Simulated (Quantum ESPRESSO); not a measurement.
# InGa3N4 (ordered alloy, x = 0.75, cubic ordering, run in its primitive cell, cell built by hand): band edges, effective masses and transport, part 2 of 7

Aim: where do the bands of InGa3N4 (ordered alloy, x = 0.75, cubic ordering, run in its primitive cell, cell built by hand) have their extrema, how heavy are electrons and holes, and what Seebeck coefficient follows?

Quantum ESPRESSO 7.5; DFT PBEsol, scalar-relativistic, plane waves, GBRV ultrasoft pseudopotentials.

So far, gap on the ground-state mesh (eV): step 2 (a first look on a coarse mesh) 0.923.

The structure was built from a prototype and need not be the compound's stable phase.

### 3. Relaxing the structure

Band edges move by tens of meV for each per cent of volume, so cell and ions are relaxed before anything is read from the bands.

File relax.in:

```
&control
   calculation = 'vc-relax'
   prefix = 'x'
   outdir = './tmp'
   pseudo_dir = './pseudo'
   tprnfor = .true.
   tstress = .true.
   forc_conv_thr = 2.0d-05
   etot_conv_thr = 1.0d-07
   nstep = 40
/
&system
   ibrav = 0
   nat = 8
   ntyp = 3
   ecutwfc = 45.0
   ecutrho = 270.0
   occupations = 'fixed'
   nbnd = 47
/
&electrons
   conv_thr = 1.0d-11
   mixing_beta = 0.7
   electron_maxstep = 100
/
&ions
/
&cell
   press_conv_thr = 0.1
/
ATOMIC_SPECIES
 Ga     69.7230  Ga.upf
 In    114.8180  In.upf
 N      14.0070  N.upf
CELL_PARAMETERS angstrom
     4.620000000    0.000000000    0.000000000
     0.000000000    4.620000000    0.000000000
     0.000000000    0.000000000    4.620000000
ATOMIC_POSITIONS crystal
 Ga     0.000000000   0.000000000   0.500000000
 Ga     0.000000000   0.500000000   0.000000000
 Ga     0.500000000   0.000000000   0.000000000
 In     0.500000000   0.500000000   0.500000000
 N      0.250000000   0.250000000   0.750000000
 N      0.250000000   0.750000000   0.250000000
 N      0.750000000   0.250000000   0.250000000
 N      0.750000000   0.750000000   0.750000000
K_POINTS automatic
 6 6 6 0 0 0
```

Run with:

```
OMP_NUM_THREADS=1 mpirun -n 4 pw.x -nk 4 -in relax.in > relax.out
```

The program printed:

```text
[banner, memory and clock lines left out]
Program PWSCF v.7.5

     Message from routine setup:
     using ibrav=0 with symmetry is DISCOURAGED, use correct ibrav instead

     G-vector sticks info

     bravais-lattice index     =            0
     lattice parameter (alat)  =       8.7305  a.u.
     unit-cell volume          =     665.4609 (a.u.)^3
     number of atoms/cell      =            8
     number of atomic types    =            3
     number of electrons       =        90.00
     number of Kohn-Sham states=           47
     kinetic-energy cutoff     =      45.0000  Ry
     charge density cutoff     =     270.0000  Ry
     scf convergence threshold =      1.0E-11
     mixing beta               =       0.7000
     number of iterations used =            8  plain     mixing
     energy convergence thresh.=      1.0E-07
     force convergence thresh. =      2.0E-05
     press convergence thresh. =      1.0E-01
     Exchange-correlation= SLA  PW   PSX  PSC
                           (   1   4  10   8   0   0   0)
     nstep                     =           40

     celldm(1)=   8.730535  celldm(2)=   0.000000  celldm(3)=   0.000000
     celldm(4)=   0.000000  celldm(5)=   0.000000  celldm(6)=   0.000000

     crystal axes: (cart. coord. in units of alat)
               a(1) = (   1.000000   0.000000   0.000000 )
               a(2) = (   0.000000   1.000000   0.000000 )
               a(3) = (   0.000000   0.000000   1.000000 )

     reciprocal axes: (cart. coord. in units 2 pi/alat)
               b(1) = (  1.000000  0.000000  0.000000 )
               b(2) = (  0.000000  1.000000  0.000000 )
               b(3) = (  0.000000  0.000000  1.000000 )

     PseudoPot. # 1 for Ga read from file:
     ./pseudo/Ga.upf
     Pseudo is Ultrasoft + core correction, Zval = 19.0
     Using radial grid of  871 points,  6 beta functions with:
                l(1) =   0
                l(2) =   0
                l(3) =   1
                l(4) =   1
                l(5) =   2
                l(6) =   2
     Q(r) pseudized with  8 coefficients,  rinner =    1.250   1.250   1.250
                                                       1.250   1.250

     PseudoPot. # 2 for In read from file:
     ./pseudo/In.upf
     Pseudo is Ultrasoft + core correction, Zval = 13.0
     Using radial grid of  889 points,  6 beta functions with:
                l(1) =   0
                l(2) =   0
                l(3) =   1
                l(4) =   1
                l(5) =   2
                l(6) =   2
     Q(r) pseudized with  6 coefficients,  rinner =    1.400   1.400   1.400
                                                       1.400   1.400

     PseudoPot. # 3 for N  read from file:
     ./pseudo/N.upf
     Pseudo is Ultrasoft + core correction, Zval =  5.0
     Using radial grid of  729 points,  4 beta functions with:
                l(1) =   0
                l(2) =   0
                l(3) =   1
                l(4) =   1
     Q(r) pseudized with  8 coefficients,  rinner =    0.900   0.900   0.900

     atomic species   valence    mass     pseudopotential
     Ga               19.00    69.72300     Ga( 1.00)
     In               13.00   114.81800     In( 1.00)
     N                 5.00    14.00700     N ( 1.00)

     24 Sym. Ops. (no inversion) found

   Cartesian axes

     site n.     atom                  positions (alat units)
         1        Ga     tau(   1) = (   0.0000000   0.0000000   0.5000000  )
         2        Ga     tau(   2) = (   0.0000000   0.5000000   0.0000000  )
         3        Ga     tau(   3) = (   0.5000000   0.0000000   0.0000000  )
         4        In     tau(   4) = (   0.5000000   0.5000000   0.5000000  )
         5        N      tau(   5) = (   0.2500000   0.2500000   0.7500000  )
         6        N      tau(   6) = (   0.2500000   0.7500000   0.2500000  )
         7        N      tau(   7) = (   0.7500000   0.2500000   0.2500000  )
         8        N      tau(   8) = (   0.7500000   0.7500000   0.7500000  )

     number of k points=    20
                       cart. coord. in units 2pi/alat
        k(    1) = (   0.0000000   0.0000000   0.0000000), wk =   0.0092593
        k(    2) = (   0.0000000   0.0000000   0.1666667), wk =   0.0555556
        k(    3) = (   0.0000000   0.0000000   0.3333333), wk =   0.0555556
        k(    4) = (   0.0000000   0.0000000  -0.5000000), wk =   0.0277778
        k(    5) = (   0.0000000   0.1666667   0.1666667), wk =   0.1111111
        k(    6) = (   0.0000000   0.1666667   0.3333333), wk =   0.2222222
        k(    7) = (   0.0000000   0.1666667  -0.5000000), wk =   0.1111111
        k(    8) = (   0.0000000   0.3333333   0.3333333), wk =   0.1111111
        k(    9) = (   0.0000000   0.3333333  -0.5000000), wk =   0.1111111
        k(   10) = (   0.0000000  -0.5000000  -0.5000000), wk =   0.0277778
        k(   11) = (   0.1666667   0.1666667   0.1666667), wk =   0.0740741
        k(   12) = (   0.1666667   0.1666667   0.3333333), wk =   0.2222222
        k(   13) = (   0.1666667   0.1666667  -0.5000000), wk =   0.1111111
        k(   14) = (   0.1666667   0.3333333   0.3333333), wk =   0.2222222
        k(   15) = (   0.1666667   0.3333333  -0.5000000), wk =   0.2222222
        k(   16) = (   0.1666667  -0.5000000  -0.5000000), wk =   0.0555556
[...]
Dense  grid:    49941 G-vectors     FFT dimensions: (  45,  45,  45)

     Smooth grid:    27201 G-vectors     FFT dimensions: (  40,  40,  40)

     Initial potential from superposition of free atoms

     starting charge      85.5000, renormalised to      90.0000
     Starting wfcs are   61 randomized atomic wfcs

     per-process dynamical memory:    59.8 Mb

     Self-consistent Calculation

     iteration #  1     ecut=    45.00 Ry     beta= 0.70
     Davidson diagonalization with overlap
     ethr =  1.00E-02,  avg # of iterations =  3.2

     total energy              =   -1427.51126471 Ry
     estimated scf accuracy    <      43.98372614 Ry

     iteration #  2     ecut=    45.00 Ry     beta= 0.70
     Davidson diagonalization with overlap
     ethr =  1.00E-02,  avg # of iterations =  3.8

     total energy              =   -1451.95593763 Ry
     estimated scf accuracy    <      58.95306204 Ry

     iteration #  3     ecut=    45.00 Ry     beta= 0.70
     Davidson diagonalization with overlap
     ethr =  1.00E-02,  avg # of iterations =  4.3

     total energy              =   -1459.20453459 Ry
     estimated scf accuracy    <       4.67839222 Ry

     iteration #  4     ecut=    45.00 Ry     beta= 0.70
     Davidson diagonalization with overlap
     ethr =  5.20E-03,  avg # of iterations =  1.0

[...]
5        N      tau(   5) = (   0.2356501   0.2356501   0.7630175  )
         6        N      tau(   6) = (   0.2356501   0.7630175   0.2356501  )
         7        N      tau(   7) = (   0.7630175   0.2356501   0.2356501  )
         8        N      tau(   8) = (   0.7630175   0.7630175   0.7630175  )

     number of k points=    20
                       cart. coord. in units 2pi/alat
[...]
k(   13) = (   0.1668890   0.1668890  -0.5006671), wk =   0.1111111
        k(   14) = (   0.1668890   0.3337781   0.3337781), wk =   0.2222222
        k(   15) = (   0.1668890   0.3337781  -0.5006671), wk =   0.2222222
        k(   16) = (   0.1668890  -0.5006671  -0.5006671), wk =   0.0555556
        k(   17) = (   0.3337781   0.3337781   0.3337781), wk =   0.0740741
        k(   18) = (   0.3337781   0.3337781  -0.5006671), wk =   0.1111111
        k(   19) = (   0.3337781  -0.5006671  -0.5006671), wk =   0.0555556
        k(   20) = (  -0.5006671  -0.5006671  -0.5006671), wk =   0.0092593

     Dense  grid:    49509 G-vectors     FFT dimensions: (  45,  45,  45)

     Smooth grid:    27081 G-vectors     FFT dimensions: (  40,  40,  40)

     Initial potential from superposition of free atoms

     starting charge      85.5000, renormalised to      90.0000
     Starting wfcs are   61 randomized atomic wfcs

     per-process dynamical memory:    60.4 Mb

     Self-consistent Calculation

[...]
total energy              =   -1458.76285658 Ry
[...]
iteration # 10     ecut=    45.00 Ry     beta= 0.70
     Davidson diagonalization with overlap
     ethr =  4.00E-08,  avg # of iterations =  5.5

     total energy              =   -1458.76286126 Ry
     estimated scf accuracy    <       0.00003879 Ry

     iteration # 11     ecut=    45.00 Ry     beta= 0.70
     Davidson diagonalization with overlap
     ethr =  4.00E-08,  avg # of iterations =  2.0

     total energy              =   -1458.76286778 Ry
     estimated scf accuracy    <       0.00000099 Ry

     iteration # 12     ecut=    45.00 Ry     beta= 0.70
     Davidson diagonalization with overlap
     ethr =  1.10E-09,  avg # of iterations =  3.2

     total energy              =   -1458.76286815 Ry
     estimated scf accuracy    <       0.00000010 Ry

     iteration # 13     ecut=    45.00 Ry     beta= 0.70
     Davidson diagonalization with overlap
     ethr =  1.09E-10,  avg # of iterations =  2.5

     total energy              =   -1458.76286817 Ry
     estimated scf accuracy    <          2.4E-09 Ry

     iteration # 14     ecut=    45.00 Ry     beta= 0.70
     Davidson diagonalization with overlap
     ethr =  2.63E-12,  avg # of iterations =  5.7

     total energy              =   -1458.76286817 Ry
     estimated scf accuracy    <          6.5E-10 Ry

     iteration # 15     ecut=    45.00 Ry     beta= 0.70
     Davidson diagonalization with overlap
     ethr =  7.22E-13,  avg # of iterations =  2.1

     total energy              =   -1458.76286817 Ry
     estimated scf accuracy    <          3.7E-11 Ry

     iteration # 16     ecut=    45.00 Ry     beta= 0.70
     Davidson diagonalization with overlap
     ethr =  1.00E-13,  avg # of iterations =  2.0

     total energy              =   -1458.76286817 Ry
     estimated scf accuracy    <          9.3E-13 Ry

     iteration # 17     ecut=    45.00 Ry     beta= 0.70
     Davidson diagonalization with overlap
     ethr =  1.00E-13,  avg # of iterations =  1.0

     End of self-consistent calculation

[...]
k = 0.0000 0.0000 0.3338 (  3382 PWs)   bands (ev):

[...]
k = 0.0000 0.0000-0.5007 (  3394 PWs)   bands (ev):

[...]
k = 0.0000 0.1669 0.1669 (  3381 PWs)   bands (ev):

[...]
k = 0.0000 0.1669 0.3338 (  3375 PWs)   bands (ev):

[...]
k = 0.0000 0.1669-0.5007 (  3386 PWs)   bands (ev):

[...]
k = 0.0000 0.3338 0.3338 (  3387 PWs)   bands (ev):

[...]
k = 0.0000 0.3338-0.5007 (  3368 PWs)   bands (ev):

[...]
k = 0.0000-0.5007-0.5007 (  3388 PWs)   bands (ev):

[...]
k = 0.1669 0.1669 0.1669 (  3380 PWs)   bands (ev):

[...]
k = 0.1669 0.1669 0.3338 (  3380 PWs)   bands (ev):

[...]
k = 0.1669 0.1669-0.5007 (  3378 PWs)   bands (ev):

[...]
8.1561   8.9804   9.0216   9.3069   9.5162  14.6338  15.0366

          k = 0.1669 0.3338 0.3338 (  3375 PWs)   bands (ev):

[...]
8.5629   8.8910   8.8966   9.5282  10.0965  14.3450  15.6891

          k = 0.1669 0.3338-0.5007 (  3370 PWs)   bands (ev):

[...]
8.7424   8.7524   9.1195   9.6467   9.7429  14.9077  15.4330

          k = 0.1669-0.5007-0.5007 (  3392 PWs)   bands (ev):

[...]
8.4687   9.0640   9.5185   9.7955   9.7955  15.7317  15.7318

          k = 0.3338 0.3338 0.3338 (  3368 PWs)   bands (ev):

[...]
8.9156   9.1100   9.1100   9.9148   9.9148  14.2427  15.6505

          k = 0.3338 0.3338-0.5007 (  3366 PWs)   bands (ev):

[...]
9.0734   9.2286   9.3984   9.6967   9.8115  14.6000  15.0011

          k = 0.3338-0.5007-0.5007 (  3376 PWs)   bands (ev):

[...]
-2.8672  -2.8583  -2.7934  -2.7796  -2.7796  -2.6463  -2.6446  -2.6446
    -2.5505  -2.5331  -2.5331  -2.3370  -2.3320  -1.4855  -1.1486  -1.1486
    -1.1241   3.8253   3.8816   3.8816   4.4005   8.6983   8.9954   8.9954
     9.1511   9.4554   9.5038   9.8698   9.8698  14.8608  14.8609

          k =-0.5007-0.5007-0.5007 (  3328 PWs)   bands (ev):

   -82.0886 -82.0886 -82.0886 -82.0885 -82.0885 -82.0885 -82.0433 -82.0432
   -82.0432  -4.5174  -4.5174  -4.5174  -4.2915  -2.8847  -2.8847  -2.8847
    -2.8692  -2.8692  -2.7935  -2.7935  -2.7935  -2.6347  -2.6347  -2.6347
    -2.5196  -2.5196  -2.5196  -2.3193  -2.3193  -1.4764  -1.0528  -1.0528
    -1.0528   3.5667   3.5667   3.5667   4.0653   9.2158   9.2158   9.4030
     9.4030   9.4030   9.9508   9.9508   9.9508  14.4416  14.4416

     highest occupied, lowest unoccupied level (ev):    10.5051   11.4992

!    total energy              =   -1458.76286817 Ry
     estimated scf accuracy    <          8.2E-14 Ry

     The total energy is the sum of the following terms:
     one-electron contribution =   -1086.78580752 Ry
     hartree contribution      =     596.20913224 Ry
     xc contribution           =    -203.19480488 Ry
     ewald contribution        =    -764.99138800 Ry

     convergence has been achieved in  17 iterations

     Forces acting on atoms (cartesian axes, Ry/au):

     atom    1 type  1   force =     0.00000000    0.00000000    0.00000000
     atom    2 type  1   force =     0.00000000    0.00000000    0.00000000
     atom    3 type  1   force =     0.00000000    0.00000000    0.00000000
     atom    4 type  2   force =     0.00000000    0.00000000    0.00000000
     atom    5 type  3   force =     0.00000024    0.00000024   -0.00000024
     atom    6 type  3   force =     0.00000024   -0.00000024    0.00000024
     atom    7 type  3   force =    -0.00000024    0.00000024    0.00000024
     atom    8 type  3   force =    -0.00000024   -0.00000024   -0.00000024

     Total force =     0.000001     Total SCF correction =     0.000001
     SCF correction compared to forces is large: reduce conv_thr to get better values

     Computing stress (Cartesian axis) and pressure

          total   stress  (Ry/bohr**3)                   (kbar)     P=       -0.11
  -0.00000076   0.00000000   0.00000000           -0.11        0.00        0.00
   0.00000000  -0.00000076   0.00000000            0.00       -0.11        0.00
   0.00000000   0.00000000  -0.00000076            0.00        0.00       -0.11

     XML data file, charge density, pseudopotentials, collected wavefunctions
```

Run time: 2.2 min. Hardware: 4 MPI ranks of Arm Neoverse V2, shared host; peak memory 0.14 GiB.

Relaxation path:

| step | energy less that of the first step (eV) | largest force (eV/Å) | volume (Å³) |
| --- | --- | --- | --- |
| 1 | 0.0000 | 2.8872 | 98.61 |
| 2 | -0.4790 | 1.1929 | 99.71 |
| 3 | -0.6099 | 0.1656 | 98.34 |
| 4 | -0.6125 | 0.0094 | 98.17 |
| 5 | -0.6125 | 0.0007 | 98.21 |
| 6 | -0.6125 | 0.0000 | 98.22 |
| 7 | -0.6103 | 0.0000 | 98.22 |

| conventional cell, symmetrised | before | after | change |
| --- | --- | --- | --- |
| a (Å) | 4.620 | 4.614 | -0.1 % |
| b (Å) | 4.620 | 4.614 | -0.1 % |
| c (Å) | 4.620 | 4.614 | -0.1 % |
| volume (Å³/atom) | 12.33 | 12.28 | -0.4 % |

The atoms that moved most (Å, as changes of fractional coordinates times the final cell):

| atom | dx | dy | dz | length |
| --- | --- | --- | --- | --- |
| N6 | -0.065 | 0.065 | -0.065 | 0.112 |
| N7 | 0.065 | -0.065 | -0.065 | 0.112 |
| N5 | -0.065 | -0.065 | 0.065 | 0.112 |
| N8 | 0.065 | 0.065 | 0.065 | 0.112 |

This step gave:

```yaml
free_energy: -19847.4799 eV
energy_per_atom: -2480.9350 eV
volume_per_atom: 12.28 Å³
pressure: -0.01100 GPa
gap_on_the_ground_state_mesh: 0.9941 eV
```

The relaxation ends with a largest force of 1.1e-5 eV/Å.

(Continued in part 3 of 7.)

[Launcher and loader lines and one remark on files are left out of these logs.]

[Logs are printed without paths, hosts, clocks, repeated set-up lines and the standing remarks that a program may print on its own settings, such as how far it seeks lower states.]

[Hosts, paths, dates, database ids (printed as entryN), source tags and the programs' standing remarks are cut or masked in the printed files.]
